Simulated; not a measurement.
# Simulated STM of 1T-HfSSe on Mg(0001), part 2 of 3

Wanted: filled- and empty-state images of 1T-HfSSe on Mg(0001).

Plane-wave DFT, PBE-D3(BJ), built-in PAW (the session's first sound run).

So far, work function, upper face (eV): step 2 (relaxation) 4.82.

### 3. Band densities for the images

This step: plane-wave DFT, PBE-D3(BJ), built-in PAW; Tersoff-Hamann images.

In the Tersoff-Hamann model the current follows the density of the states between the Fermi level and the bias, at the tip's place. That density is a faint tail, so the mesh is dense, empty bands are added and converged tightly, and narrow windows give the spectrum.

The input, input.yaml:

```yaml
crystal:
  lattice:
    - [6.408587988, 0.0, 0.0]
    - [-3.204293994, 5.55, 0.0]
    - [0.0, 0.0, 31.1816815752]
  atoms:
    - { symbol: Mg, position: [0.1666666667, 0.3333333333, 0.2725959464] }
    - { symbol: Mg, position: [0.1666666667, 0.8333333333, 0.2725959464] }
    - { symbol: Mg, position: [0.6666666667, 0.3333333333, 0.2725959464] }
    - { symbol: Mg, position: [0.6666666667, 0.8333333333, 0.2725959464] }
    - { symbol: Mg, position: [0.0, 0.0, 0.356187333] }
    - { symbol: Mg, position: [0.0, 0.5, 0.356187333] }
    - { symbol: Mg, position: [0.5, 0.0, 0.356187333] }
    - { symbol: Mg, position: [0.5, 0.5, 0.356187333] }
    - { symbol: Mg, position: [0.1617610014, 0.3305787534, 0.4380618711] }
    - { symbol: Mg, position: [0.1666666667, 0.8333333333, 0.4387800358] }
    - { symbol: Mg, position: [0.6694212466, 0.331182248, 0.4380618711] }
    - { symbol: Mg, position: [0.668817752, 0.8382389986, 0.4380618711] }
    - { symbol: Mg, position: [-0.002420363, -0.0014731532, 0.5202522596] }
    - { symbol: Mg, position: [0.0014731532, 0.4990527903, 0.5202522596] }
    - { symbol: Mg, position: [0.5009472097, 0.002420363, 0.5202522596] }
    - { symbol: Mg, position: [0.5, 0.5, 0.512836405] }
    - { symbol: Se, position: [0.5, 0.5, 0.5962143283] }
    - { symbol: Se, position: [0.8333333333, 0.1666666667, 0.5930278084] }
    - { symbol: Se, position: [0.1666666667, 0.8333333333, 0.5929489324] }
    - { symbol: Hf, position: [0.4997851917, 0.1667285158, 0.6489752328] }
    - { symbol: Hf, position: [0.8332714842, 0.8330566759, 0.6489752328] }
    - { symbol: Hf, position: [0.1669433241, 0.5002148083, 0.6489752328] }
    - { symbol: S, position: [0.5002837097, 0.8328572514, 0.6926501287] }
    - { symbol: S, position: [0.8325735416, 0.4997162903, 0.6926501287] }
    - { symbol: S, position: [0.1671427486, 0.1674264584, 0.6926501287] }
kpoints:
  mp_grid: { grid: [12, 12, 1] }
hamiltonian:
  xc: pbe
  dispersion: d3bj
scf:
  occupations: { method: fermi_dirac, width: 0.05 }
  convergence: { dr2_threshold: 1.0e-09 }
  n_extra_bands: 46
efield:
  axis: 3
  dipole_correction: true
  ramp_position: 0.97
  ramp_width: 0.06
output:
  band_densities:
    - { e_range: [-0.3, 0] }
    - { e_range: [-1.0, 0] }
    - { e_range: [-2.0, 0] }
    - { e_range: [0, 0.3] }
    - { e_range: [0, 1.0] }
    - { e_range: [0, 2.0] }
    - { e_range: [-2.0, -1.8] }
    - { e_range: [-1.8, -1.6] }
    - { e_range: [-1.6, -1.4] }
    - { e_range: [-1.4, -1.2] }
    - { e_range: [-1.2, -1.0] }
    - { e_range: [-1.0, -0.8] }
    - { e_range: [-0.8, -0.6] }
    - { e_range: [-0.6, -0.4] }
    - { e_range: [-0.4, -0.2] }
    - { e_range: [-0.2, 0.0] }
    - { e_range: [0.0, 0.2] }
    - { e_range: [0.2, 0.4] }
    - { e_range: [0.4, 0.6] }
    - { e_range: [0.6, 0.8] }
    - { e_range: [0.8, 1.0] }
    - { e_range: [1.0, 1.2] }
    - { e_range: [1.2, 1.4] }
    - { e_range: [1.4, 1.6] }
    - { e_range: [1.6, 1.8] }
    - { e_range: [1.8, 2.0] }
  band_residual_tolerance: 0.0001
  dos: { projected: true, e_range: [-5, 4] }
  write_potential: true
  write_density: true
  volumetric_format: npy
```

Started as:

```sh
dft run input.yaml --threads 8 --pin off --max-ram 12288MiB --backend cpu --events-out ev --progress --plain --runs-dir out
```

Numbers of over 12 decimals in the logs are rounded to 6 here.

Output:

```text
[...]
Crystal: 25 atoms, lattice volume = 1109.060 Å³
Basis set: ecut = 420 eV, 21717 PW (Γ)
Bands: 198, of which v1, the nominal top of the filled ones, is band 152 counted from 1 (151 counted from 0)
Symmetry: 3 space group operations
[...]
k-points: 26 of 144 (time reversal used)
[...]
SCF iter   1: F=—  HF=-97077.051045 eV  |F-HF|=—  |Δ(HF+E_count)|=         —  Δρ=4.68e-3  dr2=2.15e1  ethr=1.77e-3  p=-0.355 e·Å  D=-5.79e-2 V/Å  ΔV_dip=1.80 eV  dr2_dipole=1.38e1  V_vac-E_F(+/−)=5.25/3.45 eV  ⟨swp⟩=9.8  Hψ=26493  notcnv=0  defer=551
[...]
SCF iter  11: F=-97076.624043 eV  HF=-97076.624043 eV  |F-HF|=1.46e-11  |Δ(HF+E_count)|=  1.46e-11  Δρ=1.36e-7  dr2=2.90e-10  ethr=1.00e-12  p=-0.248 e·Å  D=-4.05e-2 V/Å  ΔV_dip=1.26 eV  dr2_dipole=2.68e-11  V_vac-E_F(+/−)=4.81/3.55 eV  ⟨swp⟩=2.0  Hψ=14763  notcnv=0
SCF 1 converged in 11 iterations: F = -97076.624043 eV  dr2 = 2.90e-10
[...]
WARN: The input density's exchange-correlation potential varies sharply where the density is thin. Do not read a vacuum level from v_tot or v_xc, or from such a field of the output density. On a cell that repeats whose density bears no net charge and no dipole along the vacuum's axis use v_es (v_loc + v_h of the components); under efield.dipole_correction with no amplitude use v_es + v_field, which holds any external [...]
SCF converged after 11 iterations
Free energy (F): -97076.624043 eV
[...]
Internal energy: -97076.521551 eV  (E = F + TS)
E sigma→0 (E₀):  -97076.572797 eV
Entropy (-TS):   -0.102492 eV (-4.100 meV/atom)
Fermi energy:    2.078708 eV
Dipole field:    D = -0.040486 V/Å  (p = -0.248141 e·Å, saw-weighted, corrected)
Work function:   Φ+ = 4.8075 eV   Φ− = 3.5451 eV
[...]
--- Band table (eV; the first three rows and the last of 26) ---
  k-point 0: bands = [... 148 lower, 0.9248, 0.9248, 0.9319, 1.1072, 2.0758, 2.2030, 2.2030, 2.3655, ... 42 higher]
  k-point 1: bands = [... 148 lower, 0.9278, 1.2151, 1.2597, 1.4375, 1.9563, 2.0257, 2.1020, 2.1600, ... 42 higher]
  k-point 2: bands = [... 148 lower, 1.0514, 1.3928, 1.5079, 1.7191, 2.0394, 2.1159, 2.1618, 2.6217, ... 42 higher]
  k-point 25: bands = [... 148 lower, 1.6230, 1.6505, 1.6713, 1.9278, 1.9287, 1.9292, 2.3584, 2.3808, ... 42 higher]
--- Band densities, each state counted as filled ---
  window                                       electrons  max residual (eV)  cut levels
  e_range: [-0.3, 0]                            3.180556             5.2e-7           0
  e_range: [-1, 0]                              8.152778             5.2e-7           0
  e_range: [-2, 0]                             16.180556             5.3e-7           0
  e_range: [0, 0.3]                             3.972222             5.7e-6           0
  e_range: [0, 1]                              12.750000             2.1e-5           0
  e_range: [0, 2]                              26.430556             2.1e-5           0
  e_range: [-2, -1.8]                           1.347222             2.4e-7           0
  e_range: [-1.8, -1.6]                         1.833333             4.1e-7           0
  e_range: [-1.6, -1.4]                         1.527778             5.3e-7           0
  e_range: [-1.4, -1.2]                         1.444444             4.9e-7           0
  e_range: [-1.2, -1]                           1.875000             4.7e-7           0
  e_range: [-1, -0.8]                           1.305556             4.6e-7           0
  e_range: [-0.8, -0.6]                         1.458333             4.3e-7           0
  e_range: [-0.6, -0.4]                         1.083333             3.9e-7           0
  e_range: [-0.4, -0.2]                         2.125000             3.8e-7           0
  e_range: [-0.2, 0]                            2.180556             5.2e-7           0
  e_range: [0, 0.2]                             2.694444             5.3e-6           0
  e_range: [0.2, 0.4]                           2.791667             5.7e-6           0
  e_range: [0.4, 0.6]                           2.250000             2.1e-5           0
  e_range: [0.6, 0.8]                           2.875000             1.9e-5           0
  e_range: [0.8, 1]                             2.138889             1.6e-5           0
  e_range: [1, 1.2]                             3.000000             1.2e-5           0
  e_range: [1.2, 1.4]                           2.861111             2.1e-5           0
  e_range: [1.4, 1.6]                           2.875000             1.8e-5           0
  e_range: [1.6, 1.8]                           2.708333             1.8e-5           0
  e_range: [1.8, 2]                             2.236111             1.4e-5           0
```

The job ended after 2 min (8 threads of Intel Xeon Platinum 8175M at 2.50GHz (Skylake/Cascade Lake), shared host; peak memory 9.4 GiB; 15 min of CPU time).

This step gave:

```
energy at zero smearing        : -97076.5728 eV
work function, upper face      : 4.807 eV
work function, lower face      : 3.545 eV
dipole along the normal        : -0.2481 e·Å
decay constant at -0.3 V       : 1.338 Å⁻¹
decay constant at -1 V         : 1.364 Å⁻¹
decay constant at -2 V         : 1.357 Å⁻¹
decay constant at +0.3 V       : 1.191 Å⁻¹
decay constant at +1 V         : 1.154 Å⁻¹
decay constant at +2 V         : 1.033 Å⁻¹
step between the vacuum levels : 1.262 eV
```

Tip height over the top atom over a1 and a2. Constant current at the density 6.129e-06 e/Å^3, sample bias +0.3 V.

Ten even steps from '_' (3.33 Å) to '@' (3.65 Å):
```
==++**++++==--::::--++**######**++==--::::--==
--======--------==++**%%%%%%%%##++--::....::--
::------------==++##%%@@@@@@%%##++--..____..::
::::--::::----++**%%@@@@@@@@%%**==::______..::
::------::--==++##%%@@@@@@%%##++--..____....::
==----------==**##%%@@@@%%##**==::......::--==
++==----::--==++##%%%%%%##**==--::::----==++++
**++--::::::--++**######**++==----==++********
**++--::..::--==++++**++++==--====++####%%%%##
**==::..__..::--==============++**##%%@@@@%%##
**==::______..::--==========++**##%%@@@@@@%%##
++--..____..::----====--====++##%%@@@@@@@@%%**
==::____..::--==============**##%%@@@@@@%%##++
--....::--==++++++++========**##%%%%%%%%##++==
::::--==++********++==----==++**########++==--
----==**####%%##**++==--::--==++******++==----
==++**%%%%@@%%%%**==--::..::--====++====------
++**%%@@@@@@@@##**==::..__..::----==--------==
**##@@@@@@@@%%##++::..____..::::----------==++
**%%@@@@@@@@##**--..______..::------------==**
**%%%%@@%%##**==::..__..::----======------==**
**##%%%%##**++--::..::--==++++++++==------==++
++********++--::::::==++********++==--::::--++
```
Columns: a1 from 0 to 0.978; rows upwards: a2 from 0 to 0.978.

Tip height over the top atom over a1 and a2. Constant current at the density 3.766e-06 e/Å^3, sample bias -0.3 V.

Ten even steps from '0' (3.19 Å) to '9' (3.69 Å):
```
56666543345678776532335
45555444567889876421123
34444445678999875310013
34444456789999864200012
44444456899998753100123
55544456889998642112345
65544456788887543234566
76543345677776444456777
76432234566665445678887
75311123555555567889988
64200023455555678999987
53100123455555678999986
42101234555555678999875
32123456665555678998764
33345677765445677887653
34567888764334556766543
56788998753222345555444
67899998642101234454445
78999987531001234444456
78999986420002344444456
78999875311123455544456
77888754222345666544456
67776643334567776543345
```
Columns: a1 from 0 to 0.978; rows upwards: a2 from 0 to 0.978.

Tip height over the top atom over a1 and a2. Constant current at the density 5.193e-06 e/Å^3, sample bias -1 V.

Ten even steps from '_' (3.18 Å) to '@' (3.70 Å):
```
++********++========++**##%%%%##**++------==++
==++++++++++====++**##%%%%@@%%##**==::....::==
--==++++++==++++**##%%@@@@@@%%##++--..____..--
--========++++**##%%@@@@@@@@%%**==::______..--
====++====++++##%%@@@@@@@@%%##++--..____..::--
++++++++==++++##%%@@@@@@@@%%**==--....::--==++
****++======++**##%%%%%%%%##++==--::--==++****
##**++==----==**##########**++======++**######
##**==--::::--++**********++++++++**##%%%%%%%%
##++--::....::==++++**++++++++**##%%%%@@@@@@%%
**==::______::--==++++++++++**##%%@@@@@@@@%%##
**--..____..::--==++++++++++**##%%@@@@@@@@%%**
==::..__..::====++++++++++****##%%@@@@@@%%##++
--::..::--==++******++++++++**##%%@@@@%%##**==
------==++**######**++====++**####%%%%##**++==
====++**##%%%%%%##**==----==++****####**++====
++**##%%%%@@@@%%##++==::::::--==++++++++++====
**##%%@@@@@@@@%%**==::..__..::--==++++++==++++
##%%@@@@@@@@%%##++--..____..::--========++++**
##%%@@@@@@@@%%**==::______::--====++====++++**
##%%@@@@@@%%##++--......::--==++++++++==++++**
####%%%%%%##**==--::::--==++******++======++**
**########**++==----==****######**++==----==++
```
Columns: a1 from 0 to 0.978; rows upwards: a2 from 0 to 0.978.

Tip height over the top atom over a1 and a2. Constant current at the density 6.972e-06 e/Å^3, sample bias -2 V.

Ten even steps from '_' (3.22 Å) to '@' (3.69 Å):
```
++********++==----==++**##%%####**==--::----++
==++++++++======++**##%%%%%%%%##**==::....::--
--============++**##%%@@@@@@%%##++--..____..--
----========++**##%%@@@@@@@@%%**==::______..::
--==========++**%%@@@@@@@@%%##++--..____..::--
++++========++**%%%%@@@@%%##**==::....::--====
**++++==--==++**##%%%%%%##**++--::::--==++****
##**++------==++**######**++==----==++**######
##**==--::::--==++******++======++**##%%%%%%##
##++--......::--==++++++++====++**##%%@@@@%%%%
**==::______::--==========++++**##%%@@@@@@%%##
++--..____..::--==========++**##%%@@@@@@@@%%**
==::..__..::--==++++++====++**##%%@@@@@@%%##++
--::..::--==++++**++++====++**##%%%%@@%%##**==
--::--==++**####**++++======++**##%%%%##**++--
--==++**##%%%%####++==------==++********++==--
==++##%%%%@@%%%%##++--::::::--==++++++++======
++##%%@@@@@@@@%%**==::..__..::--============++
**%%@@@@@@@@%%##++--..____..::--==========++**
##%%@@@@@@@@%%**==::______..----==========++**
##%%@@@@@@%%##++--......::--==++++========++**
**##%%%%%%##++==::::::--==++****++++==--==++**
****####**++==------==++**######**++------==++
```
Columns: a1 from 0 to 0.978; rows upwards: a2 from 0 to 0.978.

Density over a1 and a2. Constant height 3.5 Å over the top atom, sample bias -0.3 V.

Ten even steps from '0' (1.78 × 1e-6 e/Å³) to '9' (6.72 × 1e-6 e/Å³):
```
34444322223456654321123
23333222345778754210012
12232223467898753100001
12222234578998642100001
22222334689997531000012
33322234678886421001123
43322234577765321112344
54321223456553322234555
54211112344433223456776
53200012333333335678876
42100011233333346899975
31000012233333457899874
21000122333333467898753
21011234433333457887642
11123455443223356665432
22345666542212234544322
33567886532111223333222
45789986421000122332223
56899975310000112222234
57899864210000122222334
57888653100012233322234
56776532111123443322234
45554422122345554321123
```
Columns: a1 from 0 to 0.978; rows upwards: a2 from 0 to 0.978.

Table of local density of states 4 A over the top atom by energy, zero at the Fermi level; values in e/(Å³ eV):

```
energy (eV)  mean over the cell  over S (atom 23)  over Hf (atom 20)
      -1.90              5.8e-7            7.0e-7             5.2e-7
      -1.70              9.3e-7            1.2e-6             7.8e-7
      -1.50              6.0e-7            9.0e-7             4.5e-7
      -1.30              1.5e-7            2.8e-7             5.9e-8
      -1.10              7.5e-8            1.4e-7             2.4e-8
      -0.90              1.5e-7            2.1e-7             8.7e-8
      -0.70              1.4e-7            2.0e-7             9.7e-8
      -0.50              5.9e-7            9.9e-7             2.3e-7
      -0.30              1.8e-6            3.3e-6             5.3e-7
      -0.10              3.9e-6            5.9e-6             2.4e-6
       0.10              7.9e-6            1.0e-5             6.2e-6
       0.30              2.6e-6            4.0e-6             1.6e-6
       0.50              7.8e-6            1.0e-5             6.6e-6
       0.70              5.4e-6            7.5e-6             4.1e-6
       0.90              6.5e-6            8.8e-6             5.1e-6
       1.10              1.6e-5            2.1e-5             1.3e-5
       1.30              1.9e-5            2.3e-5             1.6e-5
       1.50              2.9e-5            3.6e-5             2.5e-5
       1.70              2.0e-5            2.6e-5             1.8e-5
       1.90              9.2e-6            1.3e-5             7.6e-6
```

States from -0.3 to 0 eV. Planar mean of the window's density against height over the top atom:

| height over the top atom (Å) | planar mean of the window's density (e/Å³) |
| --- | --- |
| 1.50 | 7.7e-4 |
| 1.75 | 4.0e-4 |
| 2.00 | 2.1e-4 |
| 2.25 | 1.1e-4 |
| 2.50 | 5.5e-5 |
| 2.75 | 2.8e-5 |
| 3.00 | 1.4e-5 |
| 3.25 | 7.4e-6 |
| 3.50 | 3.8e-6 |
| 3.75 | 1.9e-6 |
| 4.00 | 9.8e-7 |
| 4.25 | 5.0e-7 |
| 4.50 | 2.6e-7 |
| 4.75 | 1.3e-7 |
| 5.00 | 6.9e-8 |
| 5.25 | 3.6e-8 |
| 5.50 | 1.8e-8 |
| 5.75 | 9.6e-9 |
| 6.00 | 5.0e-9 |
| 6.25 | 2.6e-9 |
| 6.50 | 1.4e-9 |
| 6.75 | 7.3e-10 |
| 7.00 | 3.9e-10 |
| 7.25 | 2.1e-10 |

Projected DOS per atom over height of the atomic layer and energy from the Fermi level. Layers: Mg4 Mg4 Mg4 Mg4 Se3 Hf3 S3 from below.

Ten even steps from '_' (0.03 states/eV) to '@' (2.88 states/eV), each cell a mean:
```
__________==..
__________==..
__________--__
__________@@__
__________++__
__________==__
__________==__
__________==__
__________==__
__________==__
__________..__
______________
______________
______________
________..____
________..____
....____==__--
..______==..**
________--::##
..______----++
________--::++
________--..::
```
Columns: height of the atomic layer (Å) from 8.5 to 21.6 (not evenly spaced); rows upwards: energy from the Fermi level (eV) from -4.97 to 3.92.

Band density in the ca plane at fractional y = 0.499, with atoms of Mg and Se and Hf and S within 0.2 Å of it.

Ten even steps from '0' (-0.03 × 1e-2 Å⁻³) to '9' (3.89 × 1e-2 Å⁻³), each cell a mean:
```
11110101112222211101000000012210122221000000
11111111112222111111110000011100112542000000
11111111111222111111111000001000110673100000
11112211111111111111110000001000111452000000
11111211111111111111110000001100100121000000
11111111111111111111110000001111100000000000
11111000011112111000000010000112100000000000
10000100001122211000001110000112100000000000
10000110001122211011001110000112100000000000
11000000001112211000000111000122210000000000
11111111111111111111110001100123310000000000
11111111111111111111110000111147531000000000
11111111111111111111110001234258752100000000
11111111111111111111110001259554773100000000
11111111111222111111110001259763773100000000
11110001112222111100000001137982342100000000
11101210112222211001100000124541122100000000
```
Columns run along c (16.0 Å, from fractional 0.30 to 0.81 of the cell), rows up along a (6.4 Å). Atoms in or near the plane, at fractional coordinates: Mg at (0.36, 0.00), Mg at (0.36, 0.50), Mg at (0.52, 0.00), Mg at (0.51, 0.50), Se at (0.60, 0.50), Hf at (0.65, 0.17), S at (0.69, 0.83).

Band density in the ca plane at fractional y = 0.499, with atoms of Mg and Se and Hf and S within 0.2 Å of it.

Ten even steps from '0' (-0.002 Å⁻³) to '9' (0.052 Å⁻³), each cell a mean:
```
45543322122111001122101233210000000000000000
45543323222221000111001225521000000000000000
44433233444321000111002216831000000000000000
33332233454321000111001215631000000000000000
33333333454321000111111112210000000000000000
33333333343211001111111100000000000000000000
34444332222211111111222100000000000000000000
34444321221111210112222100000000000000000000
34444321341111200112222100000000000000000000
34444332221111211111232100000000000000000000
34443333333211111111343210000000000000000000
33333333444311011211475321000000000000000000
33333234454321012353597531100000000000000000
33333233454321012597657742100000000000000000
44443333333221012598747742100000000000000000
45543322222111012369933432100000000000000000
45543322243111001245521222100000000000000000
```
Columns run along c (16.0 Å, from fractional 0.41 to 0.93 of the cell), rows up along a (6.4 Å). Atoms in or near the plane, at fractional coordinates: Mg at (0.52, 0.00), Mg at (0.51, 0.50), Se at (0.60, 0.50), Hf at (0.65, 0.17), S at (0.69, 0.83).

(Part 2 of 3 ends here.)

[Logs are printed without paths, hosts, clocks, repeated set-up lines and the standing remarks that a program may print on its own settings, such as how far it seeks lower states.]

[Hosts, paths, dates, database ids (printed as entryN), source tags and the programs' standing remarks are cut or masked in the printed files.]
